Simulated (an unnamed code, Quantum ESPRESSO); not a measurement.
# Evanescent states of CsPbBr3, cubic perovskite type, lattice constant set to 5.88 Å, part 2 of 4

Aim: how fast states decay in the gap of CsPbBr3, cubic perovskite type, lattice constant set to 5.88 Å.

Quantum ESPRESSO 7.5; plane-wave DFT, PBE, GBRV ultrasoft pseudopotentials; cross-check by the unnamed code with PAW datasets.

So far. Step 2 (SCF with pw.x): The run needed 8 iterations to bring the estimated error under 1e-09 Ry.

## (3) Complex band structure

Level of this step: complex band structure by pwcond; plane-wave DFT, PBE, GBRV ultrasoft pseudopotentials (Quantum ESPRESSO).

ikind = 0 solves one period of the crystal for all kz, real and complex, at each energy and k across. ewind and epsproj trim the two-dimensional plane-wave basis; nz1 sets the subslabs.

cbs.in

```
&inputcond
  outdir = './out'
  prefixl = 'scf'
  band_file = 'cbs'
  ikind = 0
  ewind = 4.0
  epsproj = 1e-05
  nz1 = 7
  energy0 = 4.48
  denergy = -0.16
/
4
  0.00000000 0.00000000 1.00000000
  0.50000000 0.00000000 1.00000000
  0.50000000 0.50000000 1.00000000
  0.25000000 0.00000000 1.00000000
41
```

On the command line:

```bash
> OMP_NUM_THREADS=1 mpirun -n 2 pwcond.x -in cbs.in > cbs.out
```

Output:

```text
[banner, memory and clock lines left out]
Program PWCOND v.7.5 starts

          URL

     ./out/scf.save/

     IMPORTANT: XC functional enforced from input :
     Exchange-correlation= PBE
                           (   1   4   3   4   0   0   0)
     Any further DFT definition will be discarded
     Please, verify this is what you really want

     Check: negative core charge=   -0.000004

     negative rho (up, down):  1.361E-02 0.000E+00
     Reading collected, re-writing distributed wavefunctions

===== INPUT FILE containing the left lead =====

     GEOMETRY:

     lattice parameter (alat)  =      11.1116  a.u.
     the volume                =    1371.9193 (a.u.)^3
     the cross section         =     123.4674 (a.u.)^2
     l of the unit cell        =       1.0000 (alat)
     number of atoms/cell      =            5
     number of atomic types    =            3

     crystal axes: (cart. coord. in units of alat)
               a(1) = (  1.0000  0.0000  0.0000 )
               a(2) = (  0.0000  1.0000  0.0000 )
               a(3) = (  0.0000  0.0000  1.0000 )

   Cartesian axes

     site n.     atom                  positions (alat units)
          1        Cs     tau(  1)=(  0.0000  0.0000  1.0000  )
          2        Br     tau(  2)=(  0.5000  0.5000  1.0000  )
          3        Pb     tau(  3)=(  0.5000  0.5000  0.5000  )
          4        Br     tau(  4)=(  0.5000  0.0000  0.5000  )
          5        Br     tau(  5)=(  0.0000  0.5000  0.5000  )

     nr1s                      =           45
     nr2s                      =           45
     nr3s                      =           45
     nr1sx                     =           45
     nr2sx                     =           45
     nr3sx                     =           45
     nr1                       =           54
     nr2                       =           54
     nr3                       =           54
     nr1x                      =           54
     nr2x                      =           54
     nr3x                      =           54

 _______________________________
  Radii of nonlocal spheres:

     type       ibeta     ang. mom.          radius (alat units)
       Cs         1         0                    0.2085
       Cs         2         0                    0.2085
       Cs         3         1                    0.2085
       Cs         4         1                    0.2085
       Cs         5         2                    0.2085
       Cs         6         2                    0.2085
       Br         1         0                    0.1810
       Br         2         0                    0.1810
       Br         3         1                    0.1810
       Br         4         1                    0.1810
       Br         5         2                    0.1810
       Br         6         2                    0.1810
       Pb         1         0                    0.2091
       Pb         2         0                    0.2091
       Pb         3         1                    0.2091
       Pb         4         1                    0.2091
       Pb         5         2                    0.2091
       Pb         6         2                    0.2091
----- General information -----

----- Complex band structure calculation -----

     nrx                       =           45
     nry                       =           45
     nz1                       =            7

     energy0               =         4.5E+00
     denergy               =        -1.6E-01
     nenergy               =         41
     ecut2d                =         4.0E+01
     ewind                 =         4.0E+00
     epsproj               =         1.0E-05

     number of k_|| points=    4
                       cryst. coord.
        k(    1) = (   0.0000000   0.0000000), wk =   0.2500000
        k(    2) = (   0.5000000   0.0000000), wk =   0.2500000
        k(    3) = (   0.5000000   0.5000000), wk =   0.2500000
        k(    4) = (   0.2500000   0.0000000), wk =   0.2500000
----- Information about left lead -----

     nocros                   =           36
     noins                    =           54
     norb                     =          126
     norbf                    =          126
     nrz                      =           45

      iorb      type   ibeta   ang. mom.   m       position (alat)
        1        1       1        0        1   taunew(   1)=(  0.0000  0.0000  0.0000)
        2        1       2        0        1   taunew(   2)=(  0.0000  0.0000  0.0000)
        3        1       3        1        1   taunew(   3)=(  0.0000  0.0000  0.0000)
        4        1       3        1        2   taunew(   4)=(  0.0000  0.0000  0.0000)
        5        1       3        1        3   taunew(   5)=(  0.0000  0.0000  0.0000)
        6        1       4        1        1   taunew(   6)=(  0.0000  0.0000  0.0000)
        7        1       4        1        2   taunew(   7)=(  0.0000  0.0000  0.0000)
        8        1       4        1        3   taunew(   8)=(  0.0000  0.0000  0.0000)
        9        1       5        2        1   taunew(   9)=(  0.0000  0.0000  0.0000)
       10        1       5        2        2   taunew(  10)=(  0.0000  0.0000  0.0000)
       11        1       5        2        3   taunew(  11)=(  0.0000  0.0000  0.0000)
       12        1       5        2        4   taunew(  12)=(  0.0000  0.0000  0.0000)
       13        1       5        2        5   taunew(  13)=(  0.0000  0.0000  0.0000)
       14        1       6        2        1   taunew(  14)=(  0.0000  0.0000  0.0000)
       15        1       6        2        2   taunew(  15)=(  0.0000  0.0000  0.0000)
       16        1       6        2        3   taunew(  16)=(  0.0000  0.0000  0.0000)
       17        1       6        2        4   taunew(  17)=(  0.0000  0.0000  0.0000)
       18        1       6        2        5   taunew(  18)=(  0.0000  0.0000  0.0000)
       19        2       1        0        1   taunew(  19)=(  0.5000  0.5000  0.0000)
       20        2       2        0        1   taunew(  20)=(  0.5000  0.5000  0.0000)
       21        2       3        1        1   taunew(  21)=(  0.5000  0.5000  0.0000)
       22        2       3        1        2   taunew(  22)=(  0.5000  0.5000  0.0000)
       23        2       3        1        3   taunew(  23)=(  0.5000  0.5000  0.0000)
       24        2       4        1        1   taunew(  24)=(  0.5000  0.5000  0.0000)
       25        2       4        1        2   taunew(  25)=(  0.5000  0.5000  0.0000)
       26        2       4        1        3   taunew(  26)=(  0.5000  0.5000  0.0000)
       27        2       5        2        1   taunew(  27)=(  0.5000  0.5000  0.0000)
[...]
55        2       1        0        1   taunew(  55)=(  0.5000  0.0000  0.5000)
       56        2       2        0        1   taunew(  56)=(  0.5000  0.0000  0.5000)
       57        2       3        1        1   taunew(  57)=(  0.5000  0.0000  0.5000)
       58        2       3        1        2   taunew(  58)=(  0.5000  0.0000  0.5000)
       59        2       3        1        3   taunew(  59)=(  0.5000  0.0000  0.5000)
       60        2       4        1        1   taunew(  60)=(  0.5000  0.0000  0.5000)
       61        2       4        1        2   taunew(  61)=(  0.5000  0.0000  0.5000)
       62        2       4        1        3   taunew(  62)=(  0.5000  0.0000  0.5000)
       63        2       5        2        1   taunew(  63)=(  0.5000  0.0000  0.5000)
       64        2       5        2        2   taunew(  64)=(  0.5000  0.0000  0.5000)
       65        2       5        2        3   taunew(  65)=(  0.5000  0.0000  0.5000)
       66        2       5        2        4   taunew(  66)=(  0.5000  0.0000  0.5000)
       67        2       5        2        5   taunew(  67)=(  0.5000  0.0000  0.5000)
       68        2       6        2        1   taunew(  68)=(  0.5000  0.0000  0.5000)
       69        2       6        2        2   taunew(  69)=(  0.5000  0.0000  0.5000)
       70        2       6        2        3   taunew(  70)=(  0.5000  0.0000  0.5000)
       71        2       6        2        4   taunew(  71)=(  0.5000  0.0000  0.5000)
       72        2       6        2        5   taunew(  72)=(  0.5000  0.0000  0.5000)
       73        2       1        0        1   taunew(  73)=(  0.0000  0.5000  0.5000)
       74        2       2        0        1   taunew(  74)=(  0.0000  0.5000  0.5000)
       75        2       3        1        1   taunew(  75)=(  0.0000  0.5000  0.5000)
       76        2       3        1        2   taunew(  76)=(  0.0000  0.5000  0.5000)
       77        2       3        1        3   taunew(  77)=(  0.0000  0.5000  0.5000)
       78        2       4        1        1   taunew(  78)=(  0.0000  0.5000  0.5000)
       79        2       4        1        2   taunew(  79)=(  0.0000  0.5000  0.5000)
       80        2       4        1        3   taunew(  80)=(  0.0000  0.5000  0.5000)
       81        2       5        2        1   taunew(  81)=(  0.0000  0.5000  0.5000)
       82        2       5        2        2   taunew(  82)=(  0.0000  0.5000  0.5000)
       83        2       5        2        3   taunew(  83)=(  0.0000  0.5000  0.5000)
       84        2       5        2        4   taunew(  84)=(  0.0000  0.5000  0.5000)
       85        2       5        2        5   taunew(  85)=(  0.0000  0.5000  0.5000)
       86        2       6        2        1   taunew(  86)=(  0.0000  0.5000  0.5000)
       87        2       6        2        2   taunew(  87)=(  0.0000  0.5000  0.5000)
       88        2       6        2        3   taunew(  88)=(  0.0000  0.5000  0.5000)
       89        2       6        2        4   taunew(  89)=(  0.0000  0.5000  0.5000)
       90        2       6        2        5   taunew(  90)=(  0.0000  0.5000  0.5000)
       91        1       1        0        1   taunew(  91)=(  0.0000  0.0000  1.0000)
       92        1       2        0        1   taunew(  92)=(  0.0000  0.0000  1.0000)
       93        1       3        1        1   taunew(  93)=(  0.0000  0.0000  1.0000)
       94        1       3        1        2   taunew(  94)=(  0.0000  0.0000  1.0000)
       95        1       3        1        3   taunew(  95)=(  0.0000  0.0000  1.0000)
       96        1       4        1        1   taunew(  96)=(  0.0000  0.0000  1.0000)
       97        1       4        1        2   taunew(  97)=(  0.0000  0.0000  1.0000)
       98        1       4        1        3   taunew(  98)=(  0.0000  0.0000  1.0000)
       99        1       5        2        1   taunew(  99)=(  0.0000  0.0000  1.0000)
      100        1       5        2        2   taunew( 100)=(  0.0000  0.0000  1.0000)
      101        1       5        2        3   taunew( 101)=(  0.0000  0.0000  1.0000)
      102        1       5        2        4   taunew( 102)=(  0.0000  0.0000  1.0000)
      103        1       5        2        5   taunew( 103)=(  0.0000  0.0000  1.0000)
      104        1       6        2        1   taunew( 104)=(  0.0000  0.0000  1.0000)
      105        1       6        2        2   taunew( 105)=(  0.0000  0.0000  1.0000)
      106        1       6        2        3   taunew( 106)=(  0.0000  0.0000  1.0000)
      107        1       6        2        4   taunew( 107)=(  0.0000  0.0000  1.0000)
      108        1       6        2        5   taunew( 108)=(  0.0000  0.0000  1.0000)
      109        2       1        0        1   taunew( 109)=(  0.5000  0.5000  1.0000)
      110        2       2        0        1   taunew( 110)=(  0.5000  0.5000  1.0000)
      111        2       3        1        1   taunew( 111)=(  0.5000  0.5000  1.0000)
      112        2       3        1        2   taunew( 112)=(  0.5000  0.5000  1.0000)
      113        2       3        1        3   taunew( 113)=(  0.5000  0.5000  1.0000)
      114        2       4        1        1   taunew( 114)=(  0.5000  0.5000  1.0000)
      115        2       4        1        2   taunew( 115)=(  0.5000  0.5000  1.0000)
      116        2       4        1        3   taunew( 116)=(  0.5000  0.5000  1.0000)
      117        2       5        2        1   taunew( 117)=(  0.5000  0.5000  1.0000)
      118        2       5        2        2   taunew( 118)=(  0.5000  0.5000  1.0000)
      119        2       5        2        3   taunew( 119)=(  0.5000  0.5000  1.0000)
      120        2       5        2        4   taunew( 120)=(  0.5000  0.5000  1.0000)
      121        2       5        2        5   taunew( 121)=(  0.5000  0.5000  1.0000)
      122        2       6        2        1   taunew( 122)=(  0.5000  0.5000  1.0000)
      123        2       6        2        2   taunew( 123)=(  0.5000  0.5000  1.0000)
      124        2       6        2        3   taunew( 124)=(  0.5000  0.5000  1.0000)
      125        2       6        2        4   taunew( 125)=(  0.5000  0.5000  1.0000)
      126        2       6        2        5   taunew( 126)=(  0.5000  0.5000  1.0000)
 ngper, shell number =          401          54
 ngper, n2d =          401         401
---  E-Ef =    4.4800000  k =    0.0000000   0.0000000
---  ie =          1  ik =          1
 Nchannels of the left tip =            1
 Right moving states:
   k1(2pi/a)   k2(2pi/a)   E-Ef (eV)
   0.2210578   0.0000000   4.4800000
 Left moving states:
   k1(2pi/a)   k2(2pi/a)   E-Ef (eV)
  -0.2210578   0.0000000   4.4800000

---  E-Ef =    4.3200000  k =    0.0000000   0.0000000
---  ie =          2  ik =          1
 Nchannels of the left tip =            4
 Right moving states:
   k1(2pi/a)   k2(2pi/a)   E-Ef (eV)
   0.1600872   0.0000000   4.3200000
   0.1820315   0.0000000   4.3200000
  -0.2484513   0.0000000   4.3200000
   0.4139913   0.0000000   4.3200000
 Left moving states:
   k1(2pi/a)   k2(2pi/a)   E-Ef (eV)
  -0.1600872   0.0000000   4.3200000
  -0.1820315   0.0000000   4.3200000
   0.2484513   0.0000000   4.3200000
  -0.4139913   0.0000000   4.3200000
[... further energies and points left out ...]
---  E-Ef =   -1.7600000  k =    0.2500000   0.0000000
---  ie =         40  ik =          4
 Nchannels of the left tip =            1
 Right moving states:
   k1(2pi/a)   k2(2pi/a)   E-Ef (eV)
   0.3155425  -0.0000000  -1.7600000
 Left moving states:
   k1(2pi/a)   k2(2pi/a)   E-Ef (eV)
  -0.3155425  -0.0000000  -1.7600000

---  E-Ef =   -1.9200000  k =    0.2500000   0.0000000
---  ie =         41  ik =          4
 Nchannels of the left tip =            2
 Right moving states:
   k1(2pi/a)   k2(2pi/a)   E-Ef (eV)
   0.2202084  -0.0000000  -1.9200000
   0.2500873  -0.0000000  -1.9200000
 Left moving states:
   k1(2pi/a)   k2(2pi/a)   E-Ef (eV)
  -0.2202084  -0.0000000  -1.9200000
  -0.2500873  -0.0000000  -1.9200000

Note: The following floating-point exceptions are signalling: IEEE_UNDERFLOW_FLAG
Note: The following floating-point exceptions are signalling: IEEE_UNDERFLOW_FLAG
```

This step gave:

| Property | Result |
| --- | --- |
| peak of the smallest κ at the zone centre | 0.183 Å⁻¹ |
| energy of the peak at the zone centre | 0.32 eV |
| peak of the smallest κ at (1/2, 0) | 0.149 Å⁻¹ |
| peak of the smallest κ at (1/2, 1/2) | 0.1 Å⁻¹ |
| peak of the smallest κ at (1/4, 0) | 0.171 Å⁻¹ |

K across = (0, 0) in the cell's reciprocal vectors; values within 0.0025 1/Å of each other count once, columns are sorted by size at each energy, a dash where no further value was kept. Table of Im kz of the slowest decaying states by energy, zero at the highest filled level of the SCF mesh:

```
energy (eV)  decay 1 (Å⁻¹)  decay 2 (Å⁻¹)  decay 3 (Å⁻¹)
      -1.92          0.237          0.261          0.353
      -1.76          0.315          0.364          0.419
      -1.44          0.387          0.464           0.49
      -1.28           0.08          0.407          0.495
      -0.96          0.131          0.433          0.538
      -0.80          0.145           0.44          0.547
      -0.64          0.156          0.445          0.554
      -0.32          0.171           0.45           0.56
      -0.16          0.176          0.449          0.561
       0.00           0.18          0.447          0.561
       0.32          0.183          0.439          0.557
       0.48          0.183          0.434          0.553
       0.80           0.18          0.418          0.543
       0.96          0.177          0.409          0.536
       1.12          0.172          0.398          0.529
       1.44           0.16          0.373          0.512
       1.60          0.152          0.358          0.502
       1.76          0.142          0.342          0.491
       2.08          0.116          0.302          0.466
       2.24          0.098          0.279          0.452
       2.56          0.031           0.22          0.421
       2.72           0.18          0.403          0.468
       2.88          0.126          0.383          0.444
       3.20          0.338          0.388          0.462
       3.36          0.311          0.356          0.445
       3.52           0.28          0.319          0.426
       3.84          0.024          0.198          0.224
       4.00          0.133          0.151          0.357
       4.32          0.294          0.429           0.75
       4.48          0.014          0.029          0.253
```

K across = (0, 0) in the cell's reciprocal vectors. The Re kz of states that move upwards by energy, zero at the highest filled level of the SCF mesh:

```
energy (eV)  channel 1 (Å⁻¹)  channel 2 (Å⁻¹)  channel 3 (Å⁻¹)  channel 4 (Å⁻¹)
      -1.92            0.322                -                -                -
      -1.60            0.435                -                -                -
      -1.28                -                -                -                -
      -0.96                -                -                -                -
      -0.64                -                -                -                -
      -0.32                -                -                -                -
       0.00                -                -                -                -
       0.32                -                -                -                -
       0.64                -                -                -                -
       0.96                -                -                -                -
       1.28                -                -                -                -
       1.60                -                -                -                -
       1.92                -                -                -                -
       2.24                -                -                -                -
       2.56                -                -                -                -
       2.88           -0.438                -                -                -
       3.20           -0.390            0.142                -                -
       3.52           -0.347            0.247                -                -
       3.84                -                -                -                -
       4.16           -0.286           0.0702           0.0797            0.394
       4.48            0.236                -                -                -
```

K across = (1/2, 0) in the cell's reciprocal vectors; values within 0.0025 1/Å of each other count once, columns are sorted by size at each energy, a dash where no further value was kept. Table of Im kz of the slowest decaying states by energy, zero at the highest filled level of the SCF mesh:

```
energy (eV)  decay 1 (Å⁻¹)  decay 2 (Å⁻¹)  decay 3 (Å⁻¹)
      -1.92          0.303          0.315          0.491
      -1.76          0.379          0.384          0.464
      -1.44          0.087          0.246          0.475
      -1.28          0.307          0.509          0.637
      -0.96           0.38          0.563          0.666
      -0.80          0.403          0.584          0.676
      -0.64          0.054          0.421          0.604
      -0.32          0.116          0.442          0.637
      -0.16           0.13          0.447          0.651
       0.00          0.139          0.449          0.658
       0.32          0.148          0.444          0.642
       0.48          0.149          0.438          0.633
       0.80          0.147          0.418          0.614
       0.96          0.143          0.404          0.604
       1.12          0.137          0.386          0.594
       1.44           0.12          0.338          0.571
       1.60          0.108          0.305          0.558
       1.76          0.092          0.262          0.545
       2.08          0.028          0.082          0.516
       2.24          0.501          0.641          0.674
       2.56          0.465          0.621          0.646
       2.72          0.167          0.445           0.61
       2.88          0.242          0.422          0.598
       3.20          0.351           0.57          0.581
       3.36          0.353          0.555          0.563
       3.52          0.352          0.539          0.544
       3.84          0.327          0.363          0.465
       4.00          0.267          0.414          0.477
       4.32          0.148          0.392          0.422
       4.48          0.376          0.389          0.407
```

(Continued in part 3 of 4.)

[Logs are printed without paths, hosts, clocks, repeated set-up lines and the standing remarks that a program may print on its own settings, such as how far it seeks lower states.]

[Hosts, paths, dates, database ids (printed as entryN), source tags and the programs' standing remarks are cut or masked in the printed files.]

[Maps of the electrostatic potential energy from the unnamed code leave out the sawtooth potential of an applied field or a dipole correction, so their vacuum need not be flat; planar profiles and work functions include it.]
